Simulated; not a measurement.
## AsP (buckled honeycomb monolayer): G0W0 under other settings

Aim: change settings of a G0W0 run on AsP (buckled honeycomb monolayer) and see what moves.

Method: G0W0 on PBEsol, plane waves, PAW; PAW set soft_1.

In doubt: GW ran without a cut-off Coulomb interaction for the vacuum (step 4), so the values of those runs are not to be relied on.

### Step 1. The starting structure

The cell holds 2 atoms: 1 P and 1 As. Cell: a = 3.401 Å, b = 3.401 Å, c = 25.800 Å, α = 90.0°, β = 90.0°, γ = 120.0°. Vacuum lies along c.

The structure was relaxed with PBEsol. The runs that relaxed it are not among those shown. The Coulomb interaction is cut off across the vacuum.

### Step 2. The base run: 3×3×1 mesh, 232 empty bands, screening to 54 eV, PAW set soft_1 files

Now the one-shot GW correction: screening in the RPA, then the self-energy of the levels asked for. This step takes PAW set soft_1 files.

input.yaml

```yaml
crystal:
  lattice:
    - [3.4011980971, 0.0, 0.0]
    - [-1.7005990485, 2.9455239554, 0.0]
    - [0.0, 0.0, 25.8]
  atoms:
    - { symbol: P, position: [0.3333333333, 0.6666666667, 0.4744223159] }
    - { symbol: As, position: [0.6666666667, 0.3333333333, 0.5255776841] }
  periodic: [true, true, false]
kpoints:
  mp_grid: { grid: [3, 3, 1] }
hamiltonian:
  xc: pbesol
  pseudopotentials: { kind: paw, paw: { folder: soft_1 }, xc_functional: pbe }
scf:
  occupations: { method: fixed }
gw:
  n_empty_bands: 232
  ecut_chi: 54.0
  qp_bands: [v2, c2]
  qp_kpoints: band_edges
  screening: { model: contour_deformation }
```

Command:

```sh
$ dft run input.yaml --threads 4 --pin off --max-ram 17510MiB --backend cpu --events-out ev --progress --plain --runs-dir out
```

Numbers of over 12 decimals in the logs are rounded to 6 here.

Log:

```text
Engine: dft, aarch64-unknown-linux-gnu
Pseudopotentials: kind: paw
Pseudopotential: P, paw, valence charge 5, recommended cutoff 420 eV (normal), soft_1/P.paw
Pseudopotential: As, paw, valence charge 15, recommended cutoff 420 eV (normal), soft_1/As.paw
Functional definition: PBEsol
  exchange = pbesol_x
  correlation = pbesol_c
Crystal: 2 atoms, lattice volume = 258.472 Å³
Basis set: ecut = 420 eV, 5091 PW (Γ)
Bands: 14, of which v1, the nominal top of the filled ones, is band 10 counted from 1 (9 counted from 0)
Symmetry: 6 space group operations
Space group: P3m1 (ITA 156), of the structure as read, at distance tolerance 6.4e-5 Å
k-points: 3 of 9 (time reversal used)
Non-local potential: P, projectors of the file, l = 0: 2, l = 1: 2, l = 2: 1
Non-local potential: As, projectors of the file, l = 0: 2, l = 1: 2, l = 2: 3, l = 3: 1
PAW form: soft (Blöchl's): semilocal exchange-correlation on the pseudo side does not see the compensation charge
PAW frozen core: P, regenerated for the run's functional, and the local potential with it (the file was generated under x = pbe(κ = 0.804, μ = 0.219515), c = pbe(β = 0.066725))
PAW frozen core: As, regenerated for the run's functional, and the local potential with it (the file was generated under x = pbe(κ = 0.804, μ = 0.219515), c = pbe(β = 0.066725))
PAW one-centre angular grid: P, 110 points (default); XC on 64 Gauss nodes
PAW one-centre angular grid: As, 590 points (default); XC on 64 Gauss nodes
Initial density: superposition of atomic densities (neutral atoms: chi_scale 0, normalization atom)
Initial wavefunctions: pseudopotential atomic-orbital guess
Functional: x = pbesol(κ = 0.804, μ = 0.123457), c = pbesol(β = 0.046)
SCF iter   1: F=—  HF=-5552.351822 eV  |F-HF|=—  |Δ(HF+E_count)|=         —  Δρ=1.50e-2  dr2=6.65e-1  ethr=3.10e-3  ⟨swp⟩=7.3  Hψ=261  notcnv=0  defer=4
preconditioner: auto → none  [insulator: Δε(μ)=1.877 eV  Ē_g=9.914 eV  n_scr=14 (ndim 8)  ℏωp=7.3 eV  f_vac=0.773  ε∞_Penn≈1.5]
SCF iter   2: F=—  HF=-5552.411639 eV  |F-HF|=—  |Δ(HF+E_count)|=   5.98e-2  Δρ=1.04e-2  dr2=1.72e0  ethr=3.10e-3  ⟨swp⟩=4.0  Hψ=100  notcnv=0  defer=5  recentre
SCF iter   3: F=—  HF=-5552.302000 eV  |F-HF|=—  |Δ(HF+E_count)|=   1.10e-1  Δρ=9.66e-3  dr2=6.81e-1  ethr=3.10e-3  ⟨swp⟩=4.3  Hψ=77  notcnv=0  defer=5
SCF iter   4: F=—  HF=-5552.204221 eV  |F-HF|=—  |Δ(HF+E_count)|=   9.78e-2  Δρ=3.27e-3  dr2=1.76e-2  ethr=3.10e-3  ⟨swp⟩=2.3  Hψ=81  notcnv=0  defer=4
SCF iter   5: F=—  HF=-5552.201196 eV  |F-HF|=—  |Δ(HF+E_count)|=   3.03e-3  Δρ=7.87e-4  dr2=6.57e-3  ethr=8.80e-5  ⟨swp⟩=3.7  Hψ=80  notcnv=0  defer=5
SCF iter   6: F=—  HF=-5552.200244 eV  |F-HF|=—  |Δ(HF+E_count)|=   9.52e-4  Δρ=2.72e-4  dr2=2.54e-4  ethr=3.29e-5  ⟨swp⟩=2.3  Hψ=57  notcnv=0  defer=5
SCF iter   7: F=—  HF=-5552.200215 eV  |F-HF|=—  |Δ(HF+E_count)|=   2.81e-5  Δρ=4.34e-5  dr2=4.40e-6  ethr=1.27e-6  ⟨swp⟩=2.7  Hψ=77  notcnv=0  defer=6
SCF iter   8: F=—  HF=-5552.200218 eV  |F-HF|=—  |Δ(HF+E_count)|=   2.10e-6  Δρ=1.28e-5  dr2=5.37e-7  ethr=2.20e-8  ⟨swp⟩=3.0  Hψ=87  notcnv=0  defer=5
SCF iter   9: F=—  HF=-5552.200218 eV  |F-HF|=—  |Δ(HF+E_count)|=   9.32e-8  Δρ=5.70e-6  dr2=5.89e-8  ethr=5.00e-10  ⟨swp⟩=13.3  Hψ=309  notcnv=0
SCF iter  10: F=-5552.200217 eV  HF=-5552.200217 eV  |F-HF|=3.60e-8  |Δ(HF+E_count)|=   2.84e-7  Δρ=1.82e-6  dr2=1.90e-8  ethr=2.94e-10  ⟨swp⟩=4.0  Hψ=153  notcnv=0
SCF 1 converged in 10 iterations: F = -5552.200217 eV  dr2 = 1.90e-8
[...]
NSCF: frozen V_eff on 3 k-points
G₀W₀ screening: q 1/3
[... further progress lines ...]
NSCF: frozen V_eff on 1 k-points
SCF converged after 10 iterations
Free energy (F): -5552.200217 eV
Harris-Foulkes:  -5552.200217 eV  (|F-HF|=3.60e-8)
Internal energy: -5552.200217 eV  (E = F + TS)
E sigma→0 (E₀):  -5552.200217 eV
Fermi energy:    -5.448964 eV
--- Per-component energies (eV) ---
  E_band       = -512.174577
  E_kinetic    = 165.807217
  E_local      = -22296.170016  (includes V_loc(G=0)·N_el)
  E_nonlocal   = -358.417363
  E_hartree    = 11115.734685
  E_xc         = -141.245989
  E_vxc        = -133.506636  (∫ρ·V_xc dr)
  E_paw        = -2514.569196  (= ΣΔE_a)
  E_vpaw       = -121.350498  (= ΣTr[D̂ρ^β])
  E_aug_tail   = -0.000006  (compensation charges beyond the density's cutoff)
  E_ewald      = 8475.647924
  E_core_change = 1.012526  (= ΣΔE_core)
  E_smearing   = -0.000000  (= −TS)
  E_closure    = 0.000000  (closes the sum)
  Σ components = -5552.200217   (vs F -5552.200217, Δ=0.00e0)
--- Band table (eV) ---
  k-point 0: bands = [... 6 lower, -12.3367, -6.1554, -5.4490, -5.4490, -2.6054, -1.6878, -1.6878, -0.6465]
  k-point 1: bands = [... 6 lower, -12.8995, -9.5288, -7.1951, -6.0925, -3.8138, -1.5684, -0.4650, 1.0655]
  k-point 2: bands = [... 6 lower, -15.0037, -10.5104, -7.5076, -7.4240, -3.5727, -0.5725, -0.4286, 2.7173]
--- G₀W₀: contour deformation, 6 samples at zero and on the imaginary axis and 1 off it, 9 q-points, 232 empty bands' worth ---
  eigenvalues of the whole cell's RPA ε∞ on this k-mesh (on a slab, of 1 + 4πα/V) = 1.1400, 5.9540, 5.9540; static W/v taken at q = 0 is 0.414183
  gw.qp_kpoints: band_edges: 3 of 3 stored k-points solved, in 1 pass; an edge of the gap read off the rows below is read off those points alone
    ik  band        ε_KS         Σx   Σc(E_QP)       V_xc       Z   E_QP_lin       E_QP  E_QP is
     0     9     -5.4490   -17.2889     1.9927   -15.2110  0.7286    -5.5343    -5.5341  root
     0    10     -5.4490   -17.2889     1.9927   -15.2110  0.7286    -5.5343    -5.5341  root
     0    11     -2.6054    -9.1370    -4.5367   -14.4265  0.7254    -1.8393    -1.8526  root
     0    12     -1.6878    -9.2508    -4.2717   -14.1970  0.7119    -1.0125    -1.0134  root
     1     9     -7.1951   -17.0269     2.4341   -14.4480  0.7214    -7.3433    -7.3399  root
     1    10     -6.0925   -15.4824     1.9108   -13.3666  0.7167    -6.2986    -6.2975  root
     1    11     -3.8138    -7.7341    -3.8203   -12.0223  0.7390    -3.3408    -3.3460  root
     1    12     -1.5684    -6.5298    -4.2449   -11.1787  0.7236    -1.1626    -1.1644  root
     2     9     -7.5076   -16.1432     2.4125   -13.5466  0.6709    -7.6947    -7.6919  root
     2    10     -7.4240   -16.0306     2.5893   -13.2493  0.6586    -7.6234    -7.6161  root
     2    11     -3.5727    -7.1414    -3.6734   -11.2183  0.7354    -3.1652    -3.1692  root
     2    12     -0.5725    -7.2395    -4.2142   -11.9202  0.7731    -0.0826    -0.1060  root
```

Wall time 12 s (4 threads of Arm Neoverse V1, shared host); peak memory 1.3 GiB; 44 s of CPU time.

Reading the cycles: dr2 is the Hartree energy of the density residual (eV), the measure of convergence; HF is the Harris–Foulkes estimate of the energy, which meets the free energy F at convergence.

Numbers from this step:

| Item | Value |
| --- | --- |
| bands summed | 242 |
| plane waves in the screening matrix | 211 |
| q-points in the mesh | 9 |
| G0W0 gap on the mesh | 2.188 eV |
| k of the valence top | 0, 0, 0 |
| k of the conduction bottom | 0, 0.3333, 0 |
| starting gap on the mesh | 1.635 eV |
| Z at the valence top | 0.7286 |
| Z at the conduction bottom | 0.7390 |
| least direct G0W0 gap on the computed points | 2.951 eV |

The gap on the mesh goes from 1.64 eV to 2.19 eV, a correction of +0.55 eV. Between the two edge states, bare exchange in place of the xc potential would open the gap by 6.37 eV, and correlation takes back 5.81 eV.

### Step 3. Variant: taller cell

The cell differs from the one that the last finished run ended in (c 25.800 → 37.800 Å).

input.yaml, the sections that differ from step 2:

```yaml
crystal:
  lattice:
    - [3.4011980971, 0.0, 0.0]
    - [-1.7005990485, 2.9455239554, 0.0]
    - [0.0, 0.0, 37.8]
  atoms:
    - { symbol: P, position: [0.3333333333, 0.6666666667, 0.4825422156] }
    - { symbol: As, position: [0.6666666667, 0.3333333333, 0.5174577844] }
  periodic: [true, true, false]
gw:
  n_empty_bands: 341
  ecut_chi: 54.0
  qp_bands: [v2, c2]
  qp_kpoints: band_edges
  screening: { model: contour_deformation }
# kpoints, hamiltonian, scf: as in step 2
```

Log:

```text
[...]
Crystal: 2 atoms, lattice volume = 378.692 Å³
Basis set: ecut = 420 eV, 7423 PW (Γ)
Bands: 14, of which v1, the nominal top of the filled ones, is band 10 counted from 1 (9 counted from 0)
[... 1 set-up line as in the run before ...]
[...]
k-points: 3 of 9 (time reversal used)
[...]
SCF iter   1: F=—  HF=-5552.352144 eV  |F-HF|=—  |Δ(HF+E_count)|=         —  Δρ=1.24e-2  dr2=6.64e-1  ethr=3.10e-3  ⟨swp⟩=7.3  Hψ=261  notcnv=0  defer=4
[...]
SCF iter  10: F=-5552.200269 eV  HF=-5552.200269 eV  |F-HF|=6.52e-9  |Δ(HF+E_count)|=   1.31e-7  Δρ=1.46e-6  dr2=1.27e-8  ethr=5.00e-10  ⟨swp⟩=15.0  Hψ=290  notcnv=0
SCF 1 converged in 10 iterations: F = -5552.200269 eV  dr2 = 1.27e-8
[...]
NSCF: frozen V_eff on 3 k-points
G₀W₀ screening: q 1/3
[... further progress lines ...]
[...]
SCF converged after 10 iterations
Free energy (F): -5552.200269 eV
[...]
Internal energy: -5552.200269 eV  (E = F + TS)
E sigma→0 (E₀):  -5552.200269 eV
Fermi energy:    -5.448865 eV
[...]
--- Band table (eV) ---
  k-point 0: bands = [... 6 lower, -12.3366, -6.1554, -5.4489, -5.4489, -2.6053, -1.6877, -1.6877, -0.6562]
  k-point 1: bands = [... 6 lower, -12.8994, -9.5287, -7.1950, -6.0924, -3.8137, -1.5684, -0.4649, 1.0617]
  k-point 2: bands = [... 6 lower, -15.0035, -10.5103, -7.5076, -7.4239, -3.5727, -0.5724, -0.4285, 2.7173]
[...]
bands read: the sum over 351 bands ends inside a degenerate multiplet in 1 slot, whose members it reads at an even weight; the widest, k=0: bands 351 to 352 (counted from 1) at 1/2 each
[...]
0     9     -5.4489   -17.2889     1.9914   -15.2110  0.7286    -5.5355    -5.5353  root
     0    10     -5.4489   -17.2889     1.9914   -15.2110  0.7286    -5.5355    -5.5353  root
     0    11     -2.6053    -9.1368    -4.5380   -14.4261  0.7256    -1.8407    -1.8539  root
     0    12     -1.6877    -9.2508    -4.2734   -14.1970  0.7119    -1.0139    -1.0149  root
     1     9     -7.1950   -17.0269     2.4334   -14.4480  0.7217    -7.3439    -7.3405  root
     1    10     -6.0924   -15.4824     1.9090   -13.3665  0.7168    -6.3004    -6.2992  root
     1    11     -3.8137    -7.7341    -3.8218   -12.0222  0.7391    -3.3422    -3.3474  root
     1    12     -1.5684    -6.5298    -4.2462   -11.1786  0.7237    -1.1639    -1.1658  root
     2     9     -7.5076   -16.1432     2.4113   -13.5465  0.6707    -7.6958    -7.6930  root
     2    10     -7.4239   -16.0306     2.5879   -13.2493  0.6585    -7.6248    -7.6173  root
     2    11     -3.5727    -7.1413    -3.6747   -11.2183  0.7354    -3.1665    -3.1704  root
     2    12     -0.5724    -7.2394    -4.2167   -11.9201  0.7730    -0.0854    -0.1084  root
```

Wall time 35 s (4 threads); peak memory 2.5 GiB.

The G0W0 gap on the mesh is 2.188 eV.

Against the base:

```tsv
setting	base	variant
empty bands	232	341
cell height (Å)	25.8	37.8
```

```tsv
quantity	variant	base
starting gap on the mesh	1.635	1.635
G0W0 gap on the mesh	2.188	2.188
least direct G0W0 gap on the computed points	2.952	2.951
Z at the valence top	0.729	0.729
Z at the conduction bottom	0.739	0.739
```

### Step 4. Variant: repeated sheets, Coulomb interaction not cut

The cell differs from the one that the last finished run ended in (c 37.800 → 13.300 Å).

input.yaml, the sections that differ from step 3:

```yaml
crystal:
  lattice:
    - [3.4011980971, 0.0, 0.0]
    - [-1.7005990485, 2.9455239554, 0.0]
    - [0.0, 0.0, 13.3]
  atoms:
    - { symbol: P, position: [0.3333333333, 0.6666666667, 0.4503831392] }
    - { symbol: As, position: [0.6666666667, 0.3333333333, 0.5496168608] }
  periodic: [true, true, true]
gw:
  n_empty_bands: 120
  ecut_chi: 54.0
  qp_bands: [v2, c2]
  qp_kpoints: band_edges
  screening: { model: contour_deformation }
# kpoints, hamiltonian, scf: as in step 3
```

Log:

```text
[...]
Crystal: 2 atoms, lattice volume = 133.244 Å³
Basis set: ecut = 420 eV, 2613 PW (Γ)
Bands: 14, of which v1, the nominal top of the filled ones, is band 10 counted from 1 (9 counted from 0)
[... 1 set-up line as in the run before ...]
[...]
k-points: 3 of 9 (time reversal used)
[...]
SCF iter   1: F=—  HF=-5552.350745 eV  |F-HF|=—  |Δ(HF+E_count)|=         —  Δρ=2.10e-2  dr2=6.29e-1  ethr=3.10e-3  ⟨swp⟩=5.7  Hψ=232  notcnv=0  defer=4
[...]
SCF iter   8: F=-5552.200925 eV  HF=-5552.200925 eV  |F-HF|=8.78e-9  |Δ(HF+E_count)|=   3.08e-7  Δρ=6.95e-6  dr2=4.52e-8  ethr=5.00e-10  ⟨swp⟩=7.0  Hψ=257  notcnv=0
SCF 1 converged in 8 iterations: F = -5552.200925 eV  dr2 = 4.52e-8
[...]
G₀W₀ screening: q 1/3
[... further progress lines ...]
[...]
SCF converged after 8 iterations
Free energy (F): -5552.200925 eV
[...]
Internal energy: -5552.200925 eV  (E = F + TS)
E sigma→0 (E₀):  -5552.200925 eV
Fermi energy:    -1.385092 eV
[...]
--- Band table (eV) ---
  k-point 0: bands = [... 6 lower, -8.2729, -2.0918, -1.3851, -1.3851, 1.4622, 2.3761, 2.3761, 3.6124]
  k-point 1: bands = [... 6 lower, -8.8356, -5.4649, -3.1311, -2.0290, 0.2505, 2.4956, 3.5987, 5.2460]
  k-point 2: bands = [... 6 lower, -10.9400, -6.4465, -3.4414, -3.3630, 0.4910, 3.4941, 3.6343, 6.7818]
[...]
0     9     -1.3851   -17.3614     2.1064   -15.2109  0.7336    -1.4292    -1.4292  root
     0    10     -1.3851   -17.3614     2.1064   -15.2109  0.7336    -1.4292    -1.4292  root
     0    11      1.4622    -9.1326    -4.5925   -14.4705  0.7297     2.2193     2.2077  root
     0    12      2.3761    -9.2188    -4.3117   -14.1968  0.7158     3.0406     3.0424  root
     1     9     -3.1311   -17.0997     2.5447   -14.4480  0.7254    -3.2402    -3.2381  root
     1    10     -2.0290   -15.6373     2.0470   -13.3672  0.7213    -2.2533    -2.2521  root
     1    11      0.2505    -7.6694    -3.8836   -12.0229  0.7439     0.7250     0.7204  root
     1    12      2.4956    -6.4591    -4.3103   -11.1768  0.7274     2.9042     2.9030  root
     2     9     -3.4414   -16.2821     2.5442   -13.5477  0.6759    -3.6346    -3.6315  root
     2    10     -3.3630   -16.1637     2.7177   -13.2485  0.6625    -3.5684    -3.5606  root
     2    11      0.4910    -7.0635    -3.7412   -11.2182  0.7402     0.9082     0.9045  root
     2    12      3.4941    -7.1278    -4.3041   -11.9279  0.7786     4.0169     3.9902  root
```

Run time: 2.9 s. Hardware: 4 threads; peak memory 0.53 GiB.

Against the base:

```tsv
setting	base	variant
empty bands	232	120
cell height (Å)	25.8	13.3
Coulomb cut-off	across the vacuum	none
```

```tsv
quantity	variant	base
starting gap on the mesh	1.636	1.635
G0W0 gap on the mesh	2.150	2.188
least direct G0W0 gap on the computed points	2.972	2.951
Z at the valence top	0.734	0.729
Z at the conduction bottom	0.744	0.739
```

### Step 5. Outcome

| Quantity | Value |
| --- | --- |
| base | 2.19 eV, 12 s |
| taller cell | 2.19 eV, 35 s |
| repeated sheets, Coulomb interaction not cut | 2.15 eV, 2.9 s |

Taller cell: the gap moves by −0.0002 eV and the time by a factor of 2.8. The variant differs from the base in empty bands and cell height together, so the change can't be laid to one of them. Repeated sheets, Coulomb interaction not cut: the gap moves by −0.04 eV and the time by a factor of 0.24; such settings are too crude to quote. The variant differs from the base in empty bands, cell height and Coulomb cut-off together, so the change can't be laid to one of them. All runs here use a coarse mesh and modest cutoffs; they test settings and are not final values. Mesh or cutoff lie under what a gap needs, so these runs test behaviour and cost; their gaps are not to be quoted. The mesh in the plane is coarse for a sheet; gap and any exciton binding can still move on denser ones. The many-body steps are scalar-relativistic: spin-orbit coupling is not in them.

[Paths, hosts, dates, memory and timing lines, banners, echoed tables and standing remarks are left out of the program output.]

[Logs are printed without paths, hosts, clocks, repeated set-up lines and the standing remarks that a program may print on its own settings, such as how far it seeks lower states.]

[Runs of the session that timed out or met a known fault of the program may be left out.]

[Cells called generated may have been cut or substituted from an entry of the Crystallography Open Database or the Materials Project.]

[Hosts, paths, dates, database ids (printed as entryN), source tags and the programs' standing remarks are cut or masked in the printed files.]
